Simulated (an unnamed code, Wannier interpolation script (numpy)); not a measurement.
# Spin Hall response of honeycomb Sn sheet capped with Br on both sides

Aim: the intrinsic spin Hall conductivity of honeycomb Sn sheet capped with Br on both sides and its change with filling.

Program: the unnamed code. Level of theory: PBE, plane waves, spinors with spin–orbit coupling; Wannier interpolation. Results are calculated unless marked as measured.

Report form: the programs' logs are mostly left out.

## (1) Set-up

The cell holds 4 atoms: 2 Sn and 2 Br. Its edges and angles: a = 5.021 Å, b = 5.021 Å, c = 18.680 Å, α = 90.0°, β = 90.0°, γ = 120.0°. own sheet built from covalent radii, 13 A of vacuum; start for a relaxation. Vacuum lies along c.

 

## (2) Coarse relaxation

The built sheet is only a guess, so atoms and in-plane cell are relaxed first, cheaply: no spin–orbit coupling and a coarse mesh. The height of the cell is held.

The input, input.yaml:

```yaml
crystal:
  lattice:
    - [5.020776, 0.0, 0.0]
    - [-2.510388, 4.348119, 0.0]
    - [0.0, 0.0, 18.68]
  atoms:
    - { symbol: Sn, position: [0.33333333, 0.66666667, 0.5133833] }
    - { symbol: Sn, position: [0.66666667, 0.33333333, 0.4866167] }
    - { symbol: Br, position: [0.33333333, 0.66666667, 0.65203426] }
    - { symbol: Br, position: [0.66666667, 0.33333333, 0.34796574] }
kpoints:
  mp_grid: { grid: [4, 4, 1] }
scf:
  occupations: { method: fermi_dirac, width: 0.05 }
  max_iter: 100
hamiltonian:
  xc: pbe
relax:
  adjacent_minimum: "off"
  f_tol: 0.05
  max_steps: 40
  cell: { fix: [c, alpha, beta] }
```

Launch:

```console
$ dft run input.yaml --threads 4 --pin off --max-ram 10240MiB --backend cpu --events-out ev --progress --plain --runs-dir out
```

It took 3.6 s on 4 threads of AMD EPYC 9R14 (Zen 4), shared host; peak memory 0.68 GiB; 12 s of CPU time.

Step by step:

| step | energy less that of the first step (eV) | largest force component (eV/Å) | pressure (GPa) | volume (Å³) |
| --- | --- | --- | --- | --- |
| 1 | 0.0000 | 0.6415 | -0.27 | 407.80 |
| 2 | 0.0172 | 0.5046 | -0.27 | 404.92 |
| 3 | -0.0431 | 0.0962 | 0.03 | 404.23 |
| 4 | -0.0454 | 0.0201 | -0.05 | 401.97 |
| 5 | -0.0459 | 0.0057 | -0.02 | 400.82 |
| 6* | -0.0456 | 0.0056 | -0.02 | 400.82 |

Relaxation steps marked * repeat the geometry before them on a plane-wave basis chosen anew for their cell, so energy and pressure can jump there. Relaxation step 2 was tried and not accepted.

Forces are held to the 12 operations that the run works with; a distortion that breaks them can't arise in this run.

```csv
cell as run,before,after,change
a (Å),5.021,4.978,-0.9 %
b (Å),5.021,4.978,-0.9 %
```

The atoms that moved most (Å, along periodic axes as changes of fractional coordinates times the final cell, across vacuum about the mean position):

```
atom     dx     dy      dz  length
 Sn1  0.000  0.000   0.083   0.083
 Sn2  0.000  0.000  -0.083   0.083
 Br4  0.000  0.000  -0.026   0.026
 Br3  0.000  0.000   0.026   0.026
```

The relaxed structure:

```xyz
4
Lattice="4.9776 0.0000 0.0000 -2.4888 4.3108 0.0000 0.0000 0.0000 18.6800" Properties=species:S:1:pos:R:3
Sn    0.0000    2.8738    9.6730
Sn    2.4888    1.4369    9.0070
Br    0.0000    2.8738   12.2060
Br    2.4888    1.4369    6.4740
```

## (3) Relaxation

A finer mesh and a tighter force limit carry the relaxation on; a new start also renews the basis for the changed cell.

The input, input.yaml:

```yaml
crystal:
  lattice:
    - [4.9776332788, 0.0, 0.0]
    - [-2.4888166394, 4.3107568701, 0.0]
    - [0.0, 0.0, 18.68]
  atoms:
    - { symbol: Sn, position: [0.3333333333, 0.6666666667, 0.5178290974] }
    - { symbol: Sn, position: [0.6666666667, 0.3333333333, 0.4821709026] }
    - { symbol: Br, position: [0.3333333333, 0.6666666667, 0.6534268247] }
    - { symbol: Br, position: [0.6666666667, 0.3333333333, 0.3465731753] }
kpoints:
  mp_grid: { grid: [6, 6, 1] }
scf:
  occupations: { method: fermi_dirac, width: 0.05 }
  max_iter: 100
hamiltonian:
  xc: pbe
relax:
  adjacent_minimum: "off"
  f_tol: 0.01
  max_steps: 60
  cell: { fix: [c, alpha, beta] }
```

Wall time 4.6 s (4 threads); peak memory 0.76 GiB; 16 s of CPU time.

The steps of the relaxation:

```
step  energy less that of the first step (eV)  largest force component (eV/Å)  pressure (GPa)  volume (Å³)
   1                                   0.0000                          0.0404           -0.09       400.82
   2                                   0.0033                          0.1280           -0.14       396.25
   3                                  -0.0029                          0.0538           -0.02       396.19
   4                                  -0.0038                          0.0105           -0.02       393.53
   5                                  -0.0039                          0.0004            0.00       393.17
  6*                                  -0.0035                          0.0006            0.00       393.17
```

Relaxation steps marked * repeat the geometry before them on a plane-wave basis chosen anew for their cell, so energy and pressure can jump there. Relaxation step 2 was tried and not accepted.

The run keeps the 12 symmetry operations that it works with, so distortions that break them were not tested.

```csv
cell as run,before,after,change
a (Å),4.978,4.930,-1.0 %
b (Å),4.978,4.930,-1.0 %
```

The atoms that moved most (Å, along periodic axes as changes of fractional coordinates times the final cell, across vacuum about the mean position):

```csv
atom,dx,dy,dz,length
Sn2,0.000,0.000,-0.016,0.016
Sn1,0.000,0.000,0.016,0.016
Br3,0.000,0.000,0.013,0.013
Br4,0.000,0.000,-0.013,0.013
```

Final coordinates:

```xyz
4
Lattice="4.9299 0.0000 0.0000 -2.4650 4.2694 0.0000 0.0000 0.0000 18.6800" Properties=species:S:1:pos:R:3
Sn    0.0000    2.8463    9.6894
Sn    2.4650    1.4231    8.9906
Br    0.0000    2.8463   12.2186
Br    2.4650    1.4231    6.4614
```

The relaxations use PAW potentials, the runs below norm-conserving ones.

## (4) The state with spin–orbit coupling

Without spin–orbit coupling the spin Hall conductivity of a non-magnetic crystal vanishes, so the run uses two-component states. It also sets the energy scale for the windows of the Wannier step. A path through the zone is solved too, as a test for the model.

The input, input.yaml:

```yaml
crystal:
  lattice:
    - [4.9299006219, 0.0, 0.0]
    - [-2.4649503109, 4.2694191767, 0.0]
    - [0.0, 0.0, 18.68]
  atoms:
    - { symbol: Sn, position: [0.3333333333, 0.6666666667, 0.51870388] }
    - { symbol: Sn, position: [0.6666666667, 0.3333333333, 0.48129612] }
    - { symbol: Br, position: [0.3333333333, 0.6666666667, 0.6541015123] }
    - { symbol: Br, position: [0.6666666667, 0.3333333333, 0.3458984877] }
kpoints:
  mp_grid: { grid: [5, 5, 1] }
  band_path:
    path:
      - [0.0, 0.0, 0.0]
      - [0.5, 0.0, 0.0]
      - [0.3333333333, 0.3333333333, 0.0]
      - [0.0, 0.0, 0.0]
    npoints: 15
scf:
  occupations: { method: fermi_dirac, width: 0.05 }
  n_extra_bands: 12
  max_iter: 120
hamiltonian:
  xc: pbe
  pseudopotentials: { kind: nc_fr }
magnetization:
  noncollinear: true
  spin_orbit: true
basis:
  ecutwfc: "550 eV"
output:
  write_bands: true
  eigenvalues: true
checkpoint:
  write: ck
```

The job ended after 33 s (4 threads; peak memory 2.5 GiB; 2.1 min of CPU time).

Read from the output:

* Fermi energy: -2.239 eV
* gap, the smaller of mesh and path: 0.306 eV

The run, held to time reversal, converged; its Fermi energy lies at -2.24 eV on this program's zero.

The cutoff lies under the one recommended for these potentials, to save time; total energies need not be converged at it.

## (5) Topological invariants

The run restarts from the converged density, follows the filled states over planes of the zone, and reads parities where the symmetry of the state allows it.

input.yaml, the sections that differ from step 4:

```yaml
kpoints:
  mp_grid: { grid: [5, 5, 1] }
checkpoint:
  read: ck
output:
  topological_invariants: true
# crystal, scf, hamiltonian, magnetization, basis: as in step 4
```

Wall time 23 s (4 threads); peak memory 1.9 GiB; 80 s of CPU time.

Planes of the zone:

```
normal   place  result
    b3  centre   ν = 1
```

Odd-parity filled bands at the time-reversal-invariant points:

```csv
k,odd bands
"(0.0, 0.0, 0.0)",20
"(0.0, 0.5, 0.0)",22
"(0.5, 0.0, 0.0)",22
"(0.5, 0.5, 0.0)",22
```

The Z₂ index is 1: the filled bands are those of a quantum spin Hall system, with protected edge states across the direct gap.

## (6) The Wannier set

The dense sums are done on a tight-binding model made from this coarse mesh. The frozen window covers the Fermi energy, where the model has to be best; the outer window reaches high to give the trial orbitals states to project on.

Trial orbitals: Sn 5s, Sn 5p, Br 4s and Br 4p (32 spinor functions). The windows are counted from -2.21 eV, midway between the highest filled and the lowest empty state of the run before: outer to 11.0 eV above it, frozen to 3.1 eV.

Changes to input.yaml since step 5:

```diff
@@ -26,3 +26,20 @@
   read: ck
+  post_process_only: true
 output:
-  topological_invariants: true
+  wannier:
+    kmesh: [3, 3, 1]
+    projections:
+      - { species: Sn, l: s, shell: 5 }
+      - { species: Sn, l: p, shell: 5 }
+      - { species: Br, l: s, shell: 4 }
+      - { species: Br, l: p, shell: 4 }
+    seedname: w
+    disentanglement:
+      window: [-16.6, 8.76]
+      frozen_window: [-16.6, 0.95]
+      conv_tol: 1.0e-07
+      mix: 0.5
+    minimise: true
+    conv_tol: 1.0e-05
+    max_iter: 1500
+    write_tb: true
```

Elapsed: 52 s, on 4 threads; peak memory 2.6 GiB.

Read from the output:

| Item | Value |
| --- | --- |
| gauge-invariant spread | 41.89 Å² |
| total spread | 50.23 Å² |
| line searches of the spread | 34 |
| subspace iterations | 41 |
| mean miss of frozen states between mesh points | 0.01346 eV |

The run warns that some states missed the solver's threshold; the test on the path below shows whether that reached the model.

## (7) Berry-phase sums

The spin Berry curvature peaks sharply where spin–orbit coupling splits states near the Fermi energy, so the sum is repeated on finer meshes, and a temperature smooths the occupation step.

A script picks the subspace from the projections, lowers the spread by a short descent, and takes spin and orbital operators from the orthonormalised projections. Pairs of states closer than 0.02 eV are damped in the spin and orbital sums (the key broadening serves the optics alone). Meshes are rounded to multiples of the Wannier mesh, and the results are averaged over the point group, which imposes its zeros and equalities. The tops of the windows are set anew from the energies on the Wannier mesh. The cell holds 18.7 Å along the normal, vacuum included. Logs give S/cm of that cell; tables and results give the sheet's conductance, and components with a current or field along the normal have no meaning.

The input, berry.in:

```
seed = w
model = projections
fermi_energy = -2.20672
temperature = 300
threads = 4
meshes = 39 39 1  81 81 1  123 123 1
reduce_mesh = true
outer_window = -16.6 8.29
frozen_window = -16.6 0.95
subspace_iterations = 15
spread_steps = 150
start = atomic
broadening = 0.1
bands_file = bands.tsv
path = 0 0 0  0.5 0 -0  0.33333333 0.33333333 -0  0 0 0
check_window = 1.65
```

Launch:

```console
$ python berry.py berry.in
```

Elapsed: 2.9 s, on 4 threads; peak memory 0.1 GiB.

The model misses the run's bands near the Fermi energy by more than 50 meV r.m.s. or 400 meV, so its sums are not taken as properties.

Read from the output:

```
least singular value of the projections            : 0.4009
miss along the path near the Fermi energy, r.m.s.  : 0.06827 eV
miss along the path near the Fermi energy, largest : 0.2590 eV
```

## (8) Another try

One choice of the model is changed to see whether the results hang on it: a narrow outer window.

Changes to berry.in since step 7:

```diff
@@ -5,5 +5,4 @@
 threads = 4
-meshes = 39 39 1  81 81 1  123 123 1
+meshes = 39 39 1  81 81 1
 reduce_mesh = true
-outer_window = -16.6 8.29
 frozen_window = -16.6 0.95
@@ -13,2 +12,3 @@
 broadening = 0.1
+outer_window = -16.6 3.28
 bands_file = bands.tsv
```

Launch:

```console
$ python berry.py berry.in
```

The job ended after 1.9 s (4 threads; peak memory 0.1 GiB).

Read from the output:

- gauge-invariant spread: 51.04 Å²
- miss along the path near the Fermi energy, r.m.s.: 0.07771 eV
- miss along the path near the Fermi energy, largest: 0.3077 eV
- total spread: 66.04 Å²

The miss along the path goes from 68 to 78 meV r.m.s. That is beyond the limits, so its sums don't count.

## (9) A changed input

One choice of the model is changed to see whether the results hang on it: no averaging over the point group.

Changes to berry.in since step 8:

```diff
@@ -5,4 +5,4 @@
 threads = 4
-meshes = 39 39 1  81 81 1
-reduce_mesh = true
+meshes = 39 39 1
+outer_window = -16.6 8.29
 frozen_window = -16.6 0.95
@@ -12,3 +12,4 @@
 broadening = 0.1
-outer_window = -16.6 3.28
+symmetrise = false
+reduce_mesh = false
 bands_file = bands.tsv
```

Launch:

```console
$ python berry.py berry.in
```

Run time: 1.9 s. Hardware: 4 threads; peak memory 0.1 GiB.

This step gave:

* gauge-invariant spread: 43.64 Å²
* miss along the path near the Fermi energy, r.m.s.: 0.06827 eV
* miss along the path near the Fermi energy, largest: 0.2590 eV
* total spread: 52.41 Å²

The miss along the path goes from 68 to 68 meV r.m.s. That is beyond the limits, so its sums don't count.

## (10) Summary of results

```json
{
  "Hall conductivities": "none obtained"
}
```

**Reading.** No Hall value is taken from this chain: the model missed its limits, as told above.

[Logs and program files are shortened in this print: banners, set-up blocks, solver, clock and traceback lines can be left out without a mark of their own.]

[Logs are printed without paths, hosts, clocks, repeated set-up lines and the standing remarks that a program may print on its own settings, such as how far it seeks lower states.]

[Hosts, paths, dates, database ids (printed as entryN), source tags and the programs' standing remarks are cut or masked in the printed files.]

[Where a cell is said to come from a database of computed structures, the database is the Materials Project.]

[Lattice constants of own cells that a recipe calls measured were typed without a cited source.]
